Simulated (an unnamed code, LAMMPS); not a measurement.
# A frame of liquid Si from 1770 K, run at 300 K (115 atoms) in motion, part 3 of 3

How do the atoms of a frame of liquid Si from 1770 K, run at 300 K (115 atoms) move, and what local order do they keep?

unnamed code; Kohn-Sham DFT, PBE, PAW (set soft_2), plane waves.

The cell: 115 Si. The starting topology of bonds comes from the classical model. The cell was made at 1770 K but the dynamics is set to 300 K: the trajectory isn't one at 1770 K. Only the Γ point is sampled, in a cell whose shortest periodic width is 13 Å.

So far, density (g/cm³): step 5 (local order late in the run) 2.57.

## Step 6: Single point at the last frame

The last frame is solved again with fuller output, to read the electronic structure of a thermally displaced geometry.

Contents of input.yaml:

```yaml
crystal:
  lattice:
    - [12.779, 0.0, 0.0]
    - [0.0, 12.779, 0.0]
    - [0.0, 0.0, 12.779]
  atoms:
    - { symbol: Si, position: [0.49022, 0.48787, 0.53763] }
    - { symbol: Si, position: [0.31188, 0.68392, 0.11144] }
    - { symbol: Si, position: [0.34205, 0.86763, 0.32637] }
    - { symbol: Si, position: [0.11963, 0.3647, 0.6109] }
    - { symbol: Si, position: [0.7706, 0.41013, 0.53275] }
    - { symbol: Si, position: [0.64233, 0.51956, 0.28041] }
    - { symbol: Si, position: [0.09173, 0.75035, 0.70152] }
    - { symbol: Si, position: [0.31855, 0.3869, 0.81273] }
    - { symbol: Si, position: [0.01558, 0.9946, 0.20117] }
    - { symbol: Si, position: [0.11225, 0.69842, 0.32695] }
    - { symbol: Si, position: [0.34765, 0.24115, 0.6974] }
    - { symbol: Si, position: [0.79186, 0.91623, 0.0394] }
    - { symbol: Si, position: [0.53461, 0.23123, 0.71904] }
    - { symbol: Si, position: [0.30575, 0.26743, 0.4269] }
    - { symbol: Si, position: [0.49404, 0.36809, 0.86405] }
    - { symbol: Si, position: [0.58046, 0.93758, 0.38422] }
    - { symbol: Si, position: [0.79485, 0.57335, 0.60327] }
    - { symbol: Si, position: [0.18577, 0.79731, 0.89983] }
    - { symbol: Si, position: [0.46345, 0.63728, 0.8295] }
    - { symbol: Si, position: [0.22717, 0.62322, 0.83425] }
    - { symbol: Si, position: [0.92135, 0.6183, 0.89963] }
    - { symbol: Si, position: [0.1774, 0.53943, 0.37415] }
    - { symbol: Si, position: [0.43577, 0.16086, 0.87102] }
    - { symbol: Si, position: [0.78963, 0.63243, 0.21246] }
    - { symbol: Si, position: [0.22079, 0.44935, 0.21511] }
    - { symbol: Si, position: [0.03044, 0.57904, 0.75316] }
    - { symbol: Si, position: [0.19263, 0.18465, 0.60848] }
    - { symbol: Si, position: [0.69725, 0.70545, 0.51937] }
    - { symbol: Si, position: [0.64931, 0.83396, 0.22877] }
    - { symbol: Si, position: [0.93275, 0.10742, 0.60054] }
    - { symbol: Si, position: [0.64362, 0.76358, 0.80753] }
    - { symbol: Si, position: [0.8592, 0.13846, 0.93974] }
    - { symbol: Si, position: [0.24638, 0.99637, 0.56103] }
    - { symbol: Si, position: [0.7328, 0.44214, 0.0075] }
    - { symbol: Si, position: [0.8362, 0.82606, 0.47618] }
    - { symbol: Si, position: [0.65021, 0.02199, 0.54548] }
    - { symbol: Si, position: [0.27695, 0.3877, 0.03225] }
    - { symbol: Si, position: [0.9013, 0.25465, 0.80859] }
    - { symbol: Si, position: [0.01137, 0.90288, 0.7683] }
    - { symbol: Si, position: [0.72733, 0.74267, 0.06574] }
    - { symbol: Si, position: [0.59652, 0.33987, 0.5744] }
    - { symbol: Si, position: [0.58165, 0.04533, 0.95642] }
    - { symbol: Si, position: [0.40835, 0.9623, 0.47615] }
    - { symbol: Si, position: [0.5853, 0.1042, 0.29681] }
    - { symbol: Si, position: [0.54805, 0.4973, 0.7253] }
    - { symbol: Si, position: [0.74936, 0.02752, 0.84574] }
    - { symbol: Si, position: [0.03736, 0.58918, 0.04169] }
    - { symbol: Si, position: [0.99818, 0.29696, 0.34378] }
    - { symbol: Si, position: [0.24092, 0.97661, 0.1233] }
    - { symbol: Si, position: [0.03535, 0.44688, 0.46693] }
    - { symbol: Si, position: [0.42434, 0.66136, 0.55766] }
    - { symbol: Si, position: [0.36949, 0.58224, 0.25182] }
    - { symbol: Si, position: [0.03418, 0.8929, 0.9613] }
    - { symbol: Si, position: [0.39199, 0.36776, 0.29825] }
    - { symbol: Si, position: [0.17731, 0.25794, 0.2792] }
    - { symbol: Si, position: [0.22285, 0.93922, 0.74991] }
    - { symbol: Si, position: [0.62416, 0.685, 0.34945] }
    - { symbol: Si, position: [0.8183, 0.14237, 0.12252] }
    - { symbol: Si, position: [0.65442, 0.28039, 0.94292] }
    - { symbol: Si, position: [0.1669, 0.85768, 0.47] }
    - { symbol: Si, position: [0.0797, 0.07471, 0.71425] }
    - { symbol: Si, position: [0.11919, 0.41698, 0.78649] }
    - { symbol: Si, position: [0.42762, 0.05645, 0.08823] }
    - { symbol: Si, position: [0.87771, 0.28333, 0.62895] }
    - { symbol: Si, position: [0.5681, 0.74582, 0.63971] }
    - { symbol: Si, position: [0.09758, 0.30613, 0.93006] }
    - { symbol: Si, position: [0.72826, 0.20339, 0.36346] }
    - { symbol: Si, position: [0.80673, 0.90429, 0.3085] }
    - { symbol: Si, position: [0.12609, 0.00283, 0.35916] }
    - { symbol: Si, position: [0.21169, 0.56226, 0.00951] }
    - { symbol: Si, position: [0.56157, 0.84013, 0.9627] }
    - { symbol: Si, position: [0.80915, 0.97075, 0.60472] }
    - { symbol: Si, position: [0.57425, 0.37668, 0.36597] }
    - { symbol: Si, position: [0.64253, 0.04099, 0.12768] }
    - { symbol: Si, position: [0.51306, 0.72519, 0.09584] }
    - { symbol: Si, position: [0.96696, 0.25895, 0.15182] }
    - { symbol: Si, position: [0.24964, 0.75596, 0.60797] }
    - { symbol: Si, position: [0.92398, 0.84257, 0.16412] }
    [... 31 atom lines left out ...]
    - { symbol: Si, position: [0.98524, 0.66907, 0.19611] }
    - { symbol: Si, position: [0.3431, 0.54624, 0.71097] }
    - { symbol: Si, position: [0.48014, 0.8961, 0.18628] }
    - { symbol: Si, position: [0.24677, 0.19344, 0.96877] }
    - { symbol: Si, position: [0.35542, 0.80074, 0.76676] }
    - { symbol: Si, position: [0.71345, 0.31082, 0.76087] }
kpoints:
  mp_grid: { grid: [1, 1, 1] }
hamiltonian:
  xc: pbe
scf:
  occupations: { method: fermi_dirac, width: 0.025 }
output:
  forces: true
  stress: true
  populations: intrinsic
  dos:
    method: { smearing: { sigma: 0.15 } }
    de: 0.1
    projected: { site_lists: { Si: [Si] } }
  eigenvalues: true
  write_density: true
  write_potential: true
  volumetric_format: npy
```

Run with:

```
dft run input.yaml --threads 4 --pin off --max-ram 8192MiB --backend cpu --events-out ev --progress --plain --runs-dir out
```

Numbers of over 12 decimals in the logs are rounded to 6 here.

The log of the run:

```text
[...]
Crystal: 115 atoms, lattice volume = 2086.847 Å³
Basis set: ecut = 420 eV, 40651 PW (Γ), exchange–correlation on 180×180×180 points (8 copies of the dense FFT grid, shifted against one another)
Bands: 345, of which v1, the nominal top of the filled ones, is band 230 counted from 1 (229 counted from 0)
Symmetry: 1 space group operations
[...]
k-points: 1
[...]
SCF iter   1: F=—  HF=-73072.260811 eV  |F-HF|=—  |Δ(HF+E_count)|=         —  Δρ=4.26e-3  dr2=8.79e-1  ethr=1.77e-3  ⟨swp⟩=6.0  Hψ=1610  notcnv=0  defer=46
[...]
SCF iter   9: F=-73072.106704 eV  HF=-73072.106704 eV  |F-HF|=1.06e-9  |Δ(HF+E_count)|=   1.27e-7  Δρ=4.73e-7  dr2=1.74e-8  ethr=2.17e-11  ⟨swp⟩=20.0  Hψ=2923  notcnv=0
SCF 1 converged in 9 iterations: F = -73072.106704 eV  dr2 = 1.74e-8
[...]
SCF converged after 9 iterations
Free energy (F): -73072.106704 eV
[...]
Internal energy: -73072.070575 eV  (E = F + TS)
E sigma→0 (E₀):  -73072.088639 eV
Entropy (-TS):   -0.036129 eV (-0.314 meV/atom)
Fermi energy:    7.539313 eV
[...]
--- Forces (eV/Å), atoms counted from 1 ---
  atom   1  Si    -0.23530693    -0.32334780    -0.25467828
  atom   2  Si    -0.05319528     0.54426197    -0.61901517
  atom   3  Si     0.72976814    -0.50768670     0.00770613
  atom   4  Si     0.18732095    -0.62809137    -0.29798862
  atom   5  Si     0.04554072    -0.46209573    -0.65757559
  atom   6  Si     0.32812787    -0.12232975    -0.74998946
  atom   7  Si     0.06362572     0.10042104    -0.21775415
  atom   8  Si    -0.72583323    -0.14905499     0.26261508
  atom   9  Si     0.81927300     0.42292206     0.37383196
  atom  10  Si    -0.98760421     0.72384455     0.04275937
  atom  11  Si    -0.39938316     0.22066613    -0.29009989
  atom  12  Si     0.33341668     0.05924609     0.20470210
  atom  13  Si    -0.27061269     0.45734440    -0.30559147
  atom  14  Si    -0.01585263    -0.39449153     0.37797460
[...]
atom 114  Si     0.19656073    -0.75048507     0.34686475
  atom 115  Si    -0.18582906     0.31341478    -0.09693251
  max |Σ_I F_I| component: 8.95e-6 eV/Å
--- Stress (GPa, compression-positive) ---
       -0.799049       0.492081       0.021084
        0.492081      -1.116784       0.192878
        0.021084       0.192878      -1.399853
  P = ⅓ Tr σ = -1.1052 GPa (-11.052 kbar)
--- Band table (eV) ---
[...]
--- intrinsic populations: 115 sites ---
  site symbol       q [e]
     0     Si      4.0379
     1     Si      3.9948
     2     Si      4.0172
[...]
114     Si      3.9487
  spilling = 0.000000 (of n_electrons = 460.000000)
```

Wall time 35 s (4 threads of Arm Neoverse V1, shared host); peak memory 2.3 GiB; 2.2 min of CPU time.

Numbers from this run:

```
free energy                             : -73072.1067 eV
free energy per atom                    : -635.4096 eV/atom
SCF cycles                              : 9
pressure                                : -1.105 GPa
r.m.s. force component                  : 0.4502 eV/Å
longest force                           : 1.779 eV/Å
Fermi energy                            : 7.539 eV
levels partly filled by over 2 per cent : 2
```

Neighbours are counted within 2.98 Å (Si-Si), the cutoffs taken from the dynamics.

Length of the force by element and coordination:

```csv
element,coordination,atoms,mean length of the force (eV/Å),spread,least,most
Si,all,115,0.713,0.315,0.0998,1.78
Si,4,25,0.839,0.339,0.316,1.78
Si,5,48,0.704,0.310,0.0998,1.54
Si,6,26,0.607,0.312,0.194,1.47
Si,7,14,0.721,0.219,0.442,1.14
Si,8,2,0.698,0.152,0.547,0.850
```

Intrinsic-atomic-orbital charges by element and coordination:

```csv
element,coordination,atoms,mean charge (e),spread,least,most
Si,all,115,0,0.0326,-0.0936,0.0871
Si,4,25,-7.0e-4,0.0291,-0.0936,0.0455
Si,5,48,-0.0082,0.0326,-0.0776,0.0671
Si,6,26,0.0147,0.0346,-0.06,0.0871
Si,7,14,0.0012,0.0264,-0.0475,0.0477
Si,8,2,0.0056,0.0111,-0.0056,0.0167
```

States in the cell by windows of 1 eV, zero at the Fermi level; the larger projections on atomic orbitals stand beside the total:

```csv
from (eV),to (eV),total,Si p,Si s
-14,-13,1.0,0.1,0.9
-13,-12,10.6,2.9,7.6
-12,-11,21.9,7.8,14.0
-11,-10,20.6,8.0,12.5
-10,-9,30.5,12.0,18.4
-9,-8,38.9,16.9,21.8
-8,-7,26.4,13.1,13.1
-7,-6,27.2,14.3,12.7
-6,-5,36.1,21.8,13.9
-5,-4,48.0,37.7,9.8
-4,-3,51.2,43.4,7.2
-3,-2,51.5,44.1,6.4
-2,-1,56.2,46.4,8.2
-1,0,39.8,31.3,6.5
0,1,39.8,28.9,7.6
1,2,53.6,37.6,9.8
2,3,66.0,44.1,11.2
```

The levels nearest the highest filled one (over half full), pooled over k-points and spins:

```csv
level less the highest filled one (eV),occupation
-0.264,2
-0.225,2
-0.181,2
-0.135,2.00
-0.06,1.98
0,1.81
0.112,0.2
0.199,0.007
0.254,0.001
0.287,0
0.326,0
0.375,0
```

Electrostatic potential energy in the ab plane at fractional z = 0.561, with atoms of Si within 0.2 Å of it. With pseudopotentials it is smooth inside the atoms' cores, unlike the true potential.

Values in eV, 13 rows by 16 columns, each cell a mean:
```
 11  11   7 -19 -23   4   4   3   3   3  -9   2 -13 -17   7  11
 11  10   6   6   7  10   9   6   5   9  10  10   7   5   9  11
  3   8   7  -4  -7   8  10  10   7   6   8   7   8   5   8   7
  3   8   9  -6 -11   4 -11  -8   4   3  -8 -23   4  10  10   6
 -5   9   8   5   8   3 -36 -30   6   9   2  -5  -1   4   3 -20
-17   6 -20 -35   1   9   2  -3   2  10  10   5 -22 -13  -4 -38
  5   7 -10 -21   2   5   4 -32 -30   6  10   6  -4   3   8   5
  6  -2  -3   6 -14 -38  -5  -2  -4  -6   2  -9 -40  -5  10  10
  8  -7  -9   7  -4 -21   2  10  -4 -43 -19   3  -5   2   4   9
 11   8   5   3   8   9  10  11   8  -3  -1 -11   1   2   0   8
  9   9  -8 -19   5  11  11  11  11  10  -9 -44 -13   7   3   3
  6  10   6   2   7  11  11  11  11   7  -2  -3   6   7 -19 -22
 10  11   7 -23 -27   5   8   9   9  -9 -44 -12   0  -2   2   3
```
Columns run along a (12.8 Å; values clipped at the 3rd and 97th percentile), rows up along b (12.8 Å). Atoms in or near the plane, at fractional coordinates: Si at (0.25, 0.00), Si at (0.65, 0.02), Si at (0.60, 0.34), Si at (0.42, 0.66), Si at (0.97, 0.59), Si at (0.33, 0.39), Si at (0.19, 0.54), Si at (0.71, 0.19).

Valence density in the ab plane at fractional z = 0.561, with atoms of Si within 0.2 Å of it. It is the smooth field of the valence electrons, not physical close to the nuclei.

Ten even steps from '0' (0.02 e/Å³) to '9' (0.56 e/Å³), each cell a mean:
```
000012564357545666545665688865653100
000012566544334688644333334567752100
000112454321112345432110011356642100
112223455421000112222110001234432111
333323577653110011222222222233322222
554322467665322223334566654432211224
553211345665555566555689755532101134
642111234444564247643356667742112346
653112343322454246421123469975445666
453235565421245787421001246866788721
664356324532123678642100124666777654
643356435642223564454200124898643346
444456666655556763465311136898521123
346776545665578776787543466556521012
357876544652156533577667787456632111
235655533455554211364237766667753211
112455432234532101245467654445655321
001234443222211000124578875544554421
000135665421100000001246744664444431
110135566421000000000135522554335543
321124566421000000000136876532245666
421012456431000000001357875322355556
210002466654211000013554576434466554
000002453256532222234642489865664321
```
Columns run along a (12.8 Å), rows up along b (12.8 Å). Atoms in or near the plane, at fractional coordinates: Si at (0.25, 0.00), Si at (0.65, 0.02), Si at (0.60, 0.34), Si at (0.42, 0.66), Si at (0.97, 0.59), Si at (0.33, 0.39), Si at (0.19, 0.54), Si at (0.71, 0.19).

Intrinsic-atomic-orbital charges run from -0.09 to +0.09 e. Within 0.4 eV of the Fermi level the largest share is Si p (80 % of the projected weight).

The surroundings of Si111, which has 7 bonded neighbours where the commonest count for Si is 5, nearest first, numbered as they follow in the input and with coordinates relative to it.

```csv
atom,x,y,z,distance (Å),bonds,intrinsic-atomic-orbital charge (e),Fx,Fy,Fz (eV/Å)
Si111,0.00,0.00,0.00,0.00,7,0.01,-0.09,0.23,-0.51
Si20,-1.48,0.98,1.58,2.38,6,0.04,-0.34,0.30,-0.18
Si8,-0.31,-2.04,1.30,2.44,5,-0.03,-0.73,-0.15,0.26
Si19,1.54,1.16,1.51,2.45,5,-0.01,-0.35,0.61,0.19
Si88,-1.90,-0.05,-1.84,2.65,7,-0.04,0.94,0.13,0.28
Si51,1.04,1.47,-1.96,2.66,5,0.01,-0.54,0.26,0.28
Si84,-0.19,-1.98,-1.79,2.68,6,0.01,-0.22,-0.02,-0.07
Si45,2.62,-0.63,0.18,2.70,6,0.02,0.36,-0.16,0.14
Si1,1.88,-0.75,-2.22,3.00,5,-0.04,-0.24,-0.32,-0.25
Si77,-1.19,2.68,-1.32,3.22,5,-0.02,0.53,-0.44,-0.17
Si114,0.16,3.25,0.71,3.33,8,0.02,0.20,-0.75,0.35
Si62,-2.86,-1.65,0.97,3.44,4,0.03,0.03,0.41,-0.04
Si15,1.93,-2.28,1.96,3.57,6,-0.01,1.02,0.42,0.49
```

The column of bonds counts only the pairs Si-Si within 2.98 Å; other neighbours, such as metal atoms beside each other in a compound, aren't counted, and periodic images can show an atom twice.

## Step 7: Summary of results

```
mean temperature, second half  : 437.3 K
temperature swing, second half : 44.22 K
free energy per atom           : -635.4096 eV/atom
pressure                       : -1.105 GPa
r.m.s. force component         : 0.4502 eV/Å
wall time of the 3 DFT runs    : 28 min
```

Over the second half of 252 fs the temperature averages 437 K, falling from about 484 to 407 K (means over the first and last quarter of that half). The mean temperature of 437 K lies well off the 300 K of the input, so the thermostat hasn't yet brought the run to equilibrium. The count of bonds goes from 325 in the first frame to 305 in the last, by one set of cutoffs: 66 pairs passed out of them and 46 came within. The run spans 0.25 ps, too short for its means to be equilibrium values. Counting bonds as in the table, 42 % of Si atoms have 5 bonded neighbours. 2 levels are partly filled, by over 2 % (at Γ alone): no clear gap opens at this level.

What to keep in mind: The network of bonds at the start is that of the classical potential that made the cell; in DFT 66 of its 325 bonded pairs passed out of the cutoffs and 46 came within them. The pressure of a single frame lacks the kinetic term, about 0.33 GPa here.

[Logs are printed without paths, hosts, clocks, repeated set-up lines and the standing remarks that a program may print on its own settings, such as how far it seeks lower states.]

[Hosts, paths, dates, database ids (printed as entryN), source tags and the programs' standing remarks are cut or masked in the printed files.]
